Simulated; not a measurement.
Entries from a set of simulations; values are calculated unless marked as measured.

```
TiO2 monolayer (2H): relaxing the cell for a phonon run
1.0
     2.88201    0.00000    0.00000
    -1.44100    2.49589    0.00000
     0.00000    0.00000   28.70000
Ti O
1 2
Direct
  0.33333 0.66667 0.34843
  0.66667 0.33333 0.38768
  0.66667 0.33333 0.30918
# method: DFT PBE, scalar-relativistic, plane waves, PAW
# program: unnamed code
# settings of one run: cutoff 420 eV, 12×12×1 k-mesh, fixed occupations
# cost: 4 runs, 18 s in all on 8 threads of Arm Neoverse V1, shared host (the runs of this entry)
# notes: Values taken over the cell’s volume include its vacuum. The program’s warnings: xc potential rough in thin density. The starting cell was built on a prototype and not taken from a measurement.
# space group after relaxation (within 0.01 Å): P-6m2
# lattice constant a: 2.882 Å
# lattice constant b: 2.882 Å
# area per atom: 2.40 Å²
# gap on the k-mesh: 1.22 eV
```

[Logs are printed without paths, hosts, clocks, repeated set-up lines and the standing remarks that a program may print on its own settings, such as how far it seeks lower states.]

[Hosts, paths, dates, database ids (printed as entryN), source tags and the programs' standing remarks are cut or masked in the printed files.]
